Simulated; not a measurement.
# HfTe2 monolayer (1T) under uniaxial strain along a, the zigzag direction, with the width clamped, part 2 of 2

Wanted: the shifts of the zone-centre modes of HfTe2 monolayer (1T) with strain.

DFT PBEsol, scalar-relativistic, plane waves, PAW; PAW set soft_1.

So far, highest optical mode at the zone centre (no LO-TO term) (cm⁻¹): step 5 (zone-centre response at rest) 182; step 7 (strain 5 %) 175.

## 8. Relaxation of a member: uniaxial strain of -3 % along a, the zigzag direction, with the width clamped (continued)

The steps of the relaxation:

| step | energy less that of the first step (eV) | largest force component (eV/Å) |
| --- | --- | --- |
| 1 | 0.0000 | 0.0908 |
| 2 | 0.0020 | 0.1682 |
| 3 | -0.0010 | 0.0035 |
| 4 | -0.0010 | 0.0028 |
| 5 | -0.0010 | 0.0001 |

Relaxation step 2 was tried and not accepted.

Forces are held to the 4 operations that the run works with; a distortion that breaks them can't arise in this run.

The atoms that moved most (Å):

| atom | dx | dy | dz | length |
| --- | --- | --- | --- | --- |
| Te3 | 0.000 | 0.007 | -0.009 | 0.011 |
| Te2 | 0.000 | -0.007 | 0.009 | 0.011 |

Final coordinates:

```xyz
3
Lattice="3.7639 0.0000 0.0000 -1.8819 3.3604 0.0000 0.0000 0.0000 30.4240" Properties=species:S:1:pos:R:3
Hf    0.0000    0.0000   10.0000
Te    0.0000    2.2201   11.8072
Te    1.8819    1.1403    8.1928
```

Numbers from this step:

| Quantity | Value |
| --- | --- |
| area per atom | 4.216 Å² |

The largest force component left is 0.060 meV/Å.

## 9. Zone-centre modes of the member: uniaxial strain of -3 % along a, the zigzag direction, with the width clamped

The zone-centre modes follow for uniaxial strain of -3 % along a, the zigzag direction, with the width clamped.

Contents of input.yaml:

```yaml
crystal:
  lattice:
    - [3.7638758424, 0.0, 0.0]
    - [-1.8819379212, 3.3604248414, 0.0]
    - [0.0, 0.0, 30.424]
  atoms:
    - { symbol: Hf, position: [0.0, 0.0, 0.328687878] }
    - { symbol: Te, position: [0.3303314156, 0.6606628313, 0.3880873609] }
    - { symbol: Te, position: [0.6696685844, 0.3393371687, 0.2692883951] }
  periodic: [true, true, false]
kpoints:
  mp_grid: { grid: [12, 12, 1] }
hamiltonian:
  xc: pbesol
  pseudopotentials: { kind: paw, paw: { folder: soft_1 }, xc_functional: pbe }
scf:
  occupations: { method: methfessel_paxton, width: 0.2 }
output:
  eigenvalues: true
phonons:
  method: dfpt
```

Run with:

```sh
$ dft run input.yaml --threads 4 --pin off --max-ram 16384MiB --backend cpu --events-out ev --progress --plain --runs-dir out
```

The job ended after 2.9 min (4 threads of Arm Neoverse V1, shared host; peak memory 2.1 GiB; 11 min of CPU time).

This step gave:

```yaml
sum_rule_residual_before_enforcement: 2.31e-4 eV/Å²
highest_optical_mode_at_the_zone_centre_no_lo_to_term: 186.4 cm⁻¹
lowest_optical_zone_centre_mode: 99.97 cm⁻¹
```

Patterns of degenerate modes are one choice out of their space. The modes at Γ (shares of kinetic energy by element, %):

| mode | frequency (cm⁻¹) | symmetry | Hf % | Te % |
| --- | --- | --- | --- | --- |
| 1 | 0.0 | acoustic | 41 | 59 |
| 2 | 0.0 | acoustic | 41 | 59 |
| 3 | 0.0 | acoustic | 41 | 59 |
| 4 | 100.0 | Bg | 0 | 100 |
| 5 | 100.3 | Au | 59 | 41 |
| 6 | 100.4 | Ag | 0 | 100 |
| 7 | 104.6 | Bu | 59 | 41 |
| 8 | 145.1 | Ag | 0 | 100 |
| 9 | 186.4 | Bu | 59 | 41 |

The lowest optical mode is real, 100.0 cm⁻¹, and the highest lies at 186.4 cm⁻¹.

Between step 5 and this run (strain -3 %) the value for the highest optical mode at the zone centre (no LO-TO term) moves from 182 cm⁻¹ to 186 cm⁻¹ (+2 %).

## 10. The series together

The members are set side by side, also those not shown above.

Energies are extrapolated to zero smearing, and E0 is that at rest; the cell is clamped and the atoms are relaxed; all runs use 12×12×1 k points and Methfessel-Paxton smearing of 0.2 eV. State of the crystal along the series:

| strain (%) | E - E0 (meV/atom) |
| --- | --- |
| -3 | 6.681 |
| -2 | 2.816 |
| -1 | 0.5726 |
| 0 | 0 |
| 1 | 0.7515 |
| 2 | 2.57 |
| 3 | 5.423 |
| 4 | 9.398 |
| 5 | 14.53 |

Optical modes are counted from below at rest and tracked from member to member by their patterns, and modes that stay within 0.3 cm⁻¹ of each other stand once; labels, where given, are those at rest, then, where named, those of the strained cell; the cell is clamped and the atoms are relaxed; all runs use 12×12×1 k points and Methfessel-Paxton smearing of 0.2 eV. Optical modes along the series:

| strain (%) | optical mode 1 Eg to Bg single part (cm⁻¹) | optical mode 2 Eg to Ag single part (cm⁻¹) | optical mode 3 Eu to Bu single part (cm⁻¹) | optical mode 4 Eu to Au single part (cm⁻¹) | optical mode 5 A1g to Ag (cm⁻¹) | optical mode 6 A2u to Bu (cm⁻¹) |
| --- | --- | --- | --- | --- | --- | --- |
| -3 | 99.97 | 100.4 | 104.6 | 100.3 | 145.1 | 186.4 |
| -2 | 100.5 | 100.7 | 102.9 | 100.5 | 145.2 | 185.3 |
| -1 | 100.9 | 100.9 | 102.9 | 102 | 144.4 | 183.7 |
| 0 | 101 | 101 | 102.2 | 102.2 | 142.6 | 182.1 |
| 1 | 101.1 | 101.2 | 100 | 101.4 | 141 | 180.8 |
| 2 | 101.1 | 101.4 | 97.11 | 100.5 | 139.9 | 179.5 |
| 3 | 101.2 | 101.5 | 94.63 | 99.83 | 139 | 178.2 |
| 4 | 101.1 | 101.7 | 92.84 | 98.79 | 138.2 | 176.7 |
| 5 | 101 | 101.8 | 91.04 | 96.68 | 137.3 | 175.3 |

Value and slope at zero strain of a cubic (a lower polynomial where under five rows exist) through the rows within 2 % of rest. Slopes at rest:

| mode | frequency (cm⁻¹) | shift per percent of strain (cm⁻¹) |
| --- | --- | --- |
| optical mode 1 Eg to Bg single part | 101.1 | 0.08 |
| optical mode 2 Eg to Ag single part | 101.1 | 0.16 |
| optical mode 3 Eu to Bu single part | 102.1 | -1.44 |
| optical mode 4 Eu to Au single part | 102.2 | -0.4 |
| optical mode 5 A1g to Ag | 142.7 | -1.83 |
| optical mode 6 A2u to Bu | 182.1 | -1.47 |

## 11. Results

| Quantity | Value |
| --- | --- |
| members | 9 |
| highest optical mode at the zone centre (no LO-TO term), at rest | 182.1 cm⁻¹ |
| optical mode 3 Eu to Bu single part, shift per percent | -1.44 cm⁻¹ |
| optical mode 4 Eu to Au single part, shift per percent | -0.40 cm⁻¹ |
| optical mode 5 A1g to Ag, shift per percent | -1.83 cm⁻¹ |
| optical mode 6 A2u to Bu, shift per percent | -1.47 cm⁻¹ |

In words: The strain lowers the symmetry: the level at 102.2 cm⁻¹ splits, into 91.0 and 96.7 cm⁻¹ at +5 %. Within 2 % of rest several modes bend away from a straight line, so single slopes hold only near rest. The width is clamped, so the contraction across the strain that a free sheet shows is left out. These are harmonic frequencies at zero temperature: anharmonic shifts, linewidths and thermal expansion are left out. Spin-orbit coupling is left out, which can matter for the heavy elements here. With no gap, or one that is small against the smearing, the frequencies hang on the k mesh and the smearing, most of all near Kohn anomalies. A semilocal functional can close a gap that the real compound would have, so the metallic treatment may be an artefact of the level. The starting cell was built on a prototype and not taken from a measurement. The PAW files were made for PBE; the program adapts parts of them to the functional of the run, but their partial waves stay those of PBE, an approximation that was not tested in this session. Only the zone centre was solved, so an instability at another wavevector cannot show here.

[Logs are printed without paths, hosts, clocks, repeated set-up lines and the standing remarks that a program may print on its own settings, such as how far it seeks lower states.]

[Hosts, paths, dates, database ids (printed as entryN), source tags and the programs' standing remarks are cut or masked in the printed files.]
